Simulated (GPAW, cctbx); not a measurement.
# How far are the atoms of C54 TiSi2 from free atoms?

Aim: compute the bonding part of the density of C54 TiSi2, find which reflections carry it, and see how it biases an ordinary refinement.

The start was typed in with rough parameters and relaxed. All numbers below are calculated.

## 1. Find the equilibrium geometry

The density hangs on the geometry, so cell and atoms are relaxed first, with the symmetry held. The cutoff is set higher than for the density because stress converges slowly with plane waves.

Settings: GPAW 26.7.0, PBE, 570 eV, 6×6×6 k-points, Fermi–Dirac width 0.1 eV, BFGS to 0.03 eV/Å.

```text
cell
1.0
     2.400000000    4.135000000    0.000000000
     2.400000000   -4.135000000    0.000000000
    -2.400000000    0.000000000   -4.275000000
Ti Si
2 4
Direct
0.750000000 0.250000000 0.500000000
0.500000000 0.500000000 0.000000000
0.087000000 0.913000000 0.500000000
0.413000000 0.587000000 0.500000000
0.163000000 0.837000000 0.000000000
0.837000000 0.163000000 0.000000000
```

```console
$ OMP_NUM_THREADS=1 mpirun -n 8 gpaw python run.py > gpaw.log
```

```text
BFGS:    0      -38.286535        0.091801
BFGS:    1      -38.286902        0.084520
BFGS:    2      -38.289341        0.023752
cell  4.7909 4.7909 4.9107  104.24 104.24 119.71
volume 85.342 A^3, largest force 0.001 eV/A, largest stress 0.27 GPa
```

After 2 steps the volume has changed by +0.6 % and the energy by -0.003 eV; the largest stress left is 0.27 GPa. It took 37 s on 8 cores of Arm Neoverse V1 (shared host), peak memory 1.7 GiB.

Relaxed structure: Fddd (no. 70, origin choice 1), a = 4.8120 Å, b = 8.2859 Å, c = 8.5617 Å, α = 90.00°, β = 90.00°, γ = 90.00°.

```
atom  mult.    x       y    z
 Ti1      8  3/4     1/4  1/4
 Si1     16  3/4  0.5864  1/4
```

## 2. Density and charge transfer

X-rays see the whole electron density, so the PAW density is rebuilt with its core regions. Subtracting spherical free atoms from the same code cancels the cores and leaves the deformation density Δρ, the part due to bonding.

Settings: PBE, 450 eV, 6×6×6 k-points, Fermi–Dirac width 0.1 eV; primitive cell of 6 atoms.

```console
$ OMP_NUM_THREADS=1 mpirun -n 8 gpaw python run.py > gpaw.log
```

```text
|iter:   1|       0s |  -38.426557 | +0.37 |       |
|iter:   2|       1s |  -38.432754 | -1.71 | -1.20 |
|iter:   3|       2s |  -39.235657 | -0.39 | -1.23 |
...
|iter:   9|       6s |  -38.208600c| -5.25 | -3.50 |
|iter:  10|       7s |  -38.208593c| -6.01 | -3.88 |
|iter:  11|       7s |  -38.208593c| -7.48c| -4.72c|
```

```text
gpts.py:43: UserWarning: Initial realspace grid (24,24,25) inconsistent with symmetries.
gpts.py:43: UserWarning: Initial realspace grid (24,24,25) inconsistent with symmetries.
gpts.py:43: UserWarning: Initial realspace grid (24,24,25) inconsistent with symmetries.
gpts.py:43: UserWarning: Initial realspace grid (24,24,25) inconsistent with symmetries.
gpts.py:43: UserWarning: Initial realspace grid (24,24,25) inconsistent with symmetries.
gpts.py:43: UserWarning: Initial realspace grid (24,24,25) inconsistent with symmetries.
gpts.py:43: UserWarning: Initial realspace grid (24,24,25) inconsistent with symmetries.
gpts.py:43: UserWarning: Initial realspace grid (24,24,25) inconsistent with symmetries.
gpts.py:70: UserWarning: Using symmetrized grid: (25,25,25).
gpts.py:70: UserWarning: Using symmetrized grid: (25,25,25).
gpts.py:70: UserWarning: Using symmetrized grid: (25,25,25).
gpts.py:70: UserWarning: Using symmetrized grid: (25,25,25).
gpts.py:70: UserWarning: Using symmetrized grid: (25,25,25).
gpts.py:70: UserWarning: Using symmetrized grid: (25,25,25).
gpts.py:70: UserWarning: Using symmetrized grid: (25,25,25).
gpts.py:70: UserWarning: Using symmetrized grid: (25,25,25).
grid (50, 50, 50)  electrons 100.000  moved by bonding 0.981 e
deformation density beyond 0.5 A of the nuclei: max 0.059, min -0.094 e/A^3
atom        x       y       z   Voronoi charge  moment
Ti1    0.7500  0.2500  0.5000     -0.006       0.00
Ti2    0.5000  0.5000  0.0000     -0.009       0.00
Si3    0.0864  0.9136  0.5000      0.004       0.00
Si4    0.4136  0.5864  0.5000      0.004       0.00
Si5    0.1636  0.8364  0.0000      0.003       0.00
Si6    0.8364  0.1636  0.0000      0.003       0.00
mean inner potential of superposed free atoms 22.303 V
total magnetic moment 0.000 muB
```

Deformation density in a plane through the shortest contact of the Si atom at the origin, in 0.01 e/Å³ (clipped at ±99); x from -1.6 to 4.1 Å, y from 2.4 down to -2.4 Å:

```text
  1   1   1   1  -3   .   .  -5   1   4   2  -1   .   .   1   1
 -1  -1   0  -1  -4  -8  -8  -5   0   2   0  -2  -5  -4   0   3
 -7  -3  -1  -1  -1  -2  -3  -2   0   1   1   0  -1  -1   0   3
 -6  -1   1   0  -1  -1  -1  -1  -1  -1   0   1   2   1   1   1
 -2   4   4  -2  -6  -6  -2   0   0  -3  -4  -2  -1  -1   0   0
  1   5   2  -4   .  -7  -4   3   2  -4  -7   .  -7  -4  -1  -1
  0   1  -4  -5   .   .  -3   5   4  -3   .   .   .  -4   1   0
 -1  -1  -4  -7   .  -7  -4   2   3  -4  -7   .  -4   2   5   1
  0   0  -1  -1  -2  -4  -3   0   0  -2  -6  -6  -2   4   4  -2
  1   1   1   2   1   0  -1  -1  -1  -1  -1  -1   0   1  -1  -6
  3   0  -1  -1   0   1   1   0  -2  -3  -2  -1  -1  -1  -3  -7
  3   0  -4  -5  -2   0   2   0  -5  -8  -8  -4  -1   0  -1  -1
  1   1   .   .  -1   2   4   1   .   .   .  -3   1   1   1   1
```

Atoms in or within 0.15 Å of the plane: Si (0.0, 0.0), Si (2.5, 0.0) Å. Dots mark points within about 0.45 Å of a nucleus; large values next to them are atomic features.

Hardly any net charge crosses the Voronoi midplanes, which need not mean no transfer: free-atom tails already reach into the neighbours' cells. Along the shortest contact from the Si atom at the map's origin, Si–Si at 2.54 Å, Δρ is +0.06 e/Å³ at the midpoint: a modest build-up. At the midpoints of other shortest contacts it is +0.04 (Ti–Si, 2.56 Å) and +0.01 (Ti–Ti, 3.21 Å) e/Å³. Point values carry grid noise of about 0.01 e/Å³. The run needed 11 iterations, 14 s.

## 3. From the density to structure factors

The Fourier components of Δρ, added to those of the free atoms, give the static X-ray structure factors; the Mott–Bethe relation turns them into the Fourier components V of the potential that fast electrons feel.

```text
static structure factors of the conventional cell: F in electrons, V (Mott-Bethe) in volts
   h  k  l      d  |F| table  |F| free   |F| DFT   change   |V| free  |V| DFT  change %
   1  1  1  3.7426    37.490    37.314    37.919    0.605     0.996    0.882    -11.4
   0  2  2  2.9771    59.285    58.766    58.765   -0.001     1.528    1.528      0.0
   1  1  3  2.3536    33.400    33.012    32.366   -0.646     0.714    0.762      6.7
   1  3  1  2.3068   193.795   193.643   193.215   -0.428     6.354    6.385      0.5
   0  0  4  2.1404   265.969   265.714   263.182   -2.533     8.260    8.416      1.9
   2  0  2  2.0974   263.687   263.427   261.239   -2.189     8.067    8.196      1.6
   2  2  0  2.0806    51.672    51.268    50.164   -1.104     1.182    1.246      5.4
   0  4  0  2.0715    37.232    36.824    36.040   -0.783     0.719    0.764      6.3
   2  2  2  1.8713     0.000     0.000     0.063    0.063     0.000    0.003        -
   1  3  3  1.8348   175.511   175.324   173.587   -1.737     4.848    4.926      1.6
   1  1  5  1.5835    25.266    25.275    25.856    0.581     0.584    0.564     -3.4
   3  1  1  1.5488    24.700    24.731    24.903    0.173     0.576    0.570     -1.0
   1  5  1  1.5413    33.844    33.866    34.100    0.234     0.799    0.791     -0.9
   2  2  4  1.4919    39.930    40.014    40.258    0.244     0.944    0.937     -0.8
```

The largest X-ray change among the ordinary reflections is -2.53 e on 004, 1.0 % of |F|. For electrons V goes as (Z − F)/g², so a change of F counts against Z − F, which is small at low angle and wherever the atoms' terms cancel: |V| of 111 moves by -11.4 % (1.00 to 0.88 V) against +1.6 % in |F|. 222 vanishes for spherical atoms and reaches 0.06 e through aspherical density alone. The tabulated Hartree–Fock atoms differ from the free DFT atoms by up to 0.52 e, so the choice of reference atom matters too.

## 4. The functional ladder

The same geometry is run with other functionals, to see whether the bonding signal is larger than the spread between approximations. Free atoms are LDA for LDA and PBE otherwise; meta-GGAs and hybrids keep PBE cores. Any other changed setting is in the row's label.

```csv
run,ΔF 004 (e),ΔF 202 (e),ΔF 133 (e),q(Ti) (e),moved (e),time
PBE,-2.533,-2.189,-1.737,-0.007,0.981,14 s
LDA,-2.409,-2.079,-1.708,-0.012,0.939,13 s
RPBE,-2.638,-2.285,-1.770,-0.003,1.022,13 s
r2SCAN,-2.912,-2.546,-1.953,+0.011,1.102,32 s
PBE 300 eV,-2.564,-2.219,-1.760,-0.002,0.977,8.3 s
PBE 650 eV,-2.537,-2.186,-1.740,-0.009,0.982,22 s
PBE 2×2×2,-1.982,-2.379,-1.681,-0.044,0.989,7 s
PBE 150 eV (unsound),-3.544,-3.228,-2.526,+0.041,1.294,5.5 s
```

At the base's settings ΔF(004) spans -2.912 to -2.409 e, a spread of 20 % of the PBE value; over the three listed reflections the spread is at most 21 %, so sign and size hold across the functionals. The run marked unsound (cutoff far too low) misses ΔF(004) by 1.011 e. Times are from shared hosts.

## 5. What a spherical-atom refinement makes of it

Routine crystallography fits spherical atoms. To see the bias, intensities are simulated from tabulated atoms plus the DFT change ΔF, so that bonding alone can misfit (2656 reflections of the full sphere, merged to the counts below, to 0.5 Å, 0.5 % proportional noise plus counting noise, assumed isotropic U as listed, Δρ smeared by the mean U) and refined with cctbx over different ranges.

| range | data | R1 | GooF | U Ti1 (true 0.0072) | U Si1 (true 0.0082) | largest shift (Å) | Δρ max, min (e/Å³) |
| --- | --- | --- | --- | --- | --- | --- | --- |
| all data | 363 | 0.0052 | 1.07 | 0.0071 | 0.0081 | 0.0000 | 0.12, -0.14 |
| low resolution, d > 0.84 | 74 | 0.0049 | 1.51 | 0.0069 | 0.0079 | 0.0001 | 0.06, -0.07 |
| high order, d < 0.75 | 255 | 0.0055 | 0.90 | 0.0072 | 0.0082 | 0.0001 | 0.07, -0.07 |
| occupancies free, d > 0.7 | 130 | 0.0050 | 1.30 | 0.0071 | 0.0080 | 0.0001 | 0.09, -0.09 |

With all data GooF is 1.07, diluted by the many high-angle data; the misfit shows at low resolution; the top residual peak, near noise level, lies 1.42 Å from Si and 1.63 Å from Ti, between them. No U is off by more than 3 s.u. at low resolution. With Ti1 held at 1 and the scale free, the other occupancies refine to Si1 0.999(0.001), within three s.u. of full. Reflections that vanish for spherical atoms get no phase and drop out of the difference map, which therefore understates the bond peaks.

## 6. Answer

Bonding moves 0.98 e in the primitive cell of C54 TiSi2 and changes the ordinary structure factors of the conventional cell in the table above by at most 2.53 e (004, 1.0 %), and among reflections above 2 % of the strongest by up to 2.3 % (115); it gives 222, zero for spherical atoms, 0.06 e. The shortest bond, Si–Si, has Δρ = +0.06 e/Å³ at its midpoint. At the base's settings ΔF(004) spans -2.912 to -2.409 e, a spread of 20 % of the PBE value; over the three listed reflections the spread is at most 21 %, so sign and size hold across the functionals. With all data GooF is 1.07, diluted by the many high-angle data. Limits: static density, frozen cores, no spin–orbit coupling.

[Outputs are excerpts: Python notices, other lines and further rows are left out; steps that failed or that the build refused (PBEsol, TPSS) are not shown.]

[Logs are printed without paths, hosts, clocks, repeated set-up lines and the standing remarks that a program may print on its own settings, such as how far it seeks lower states.]
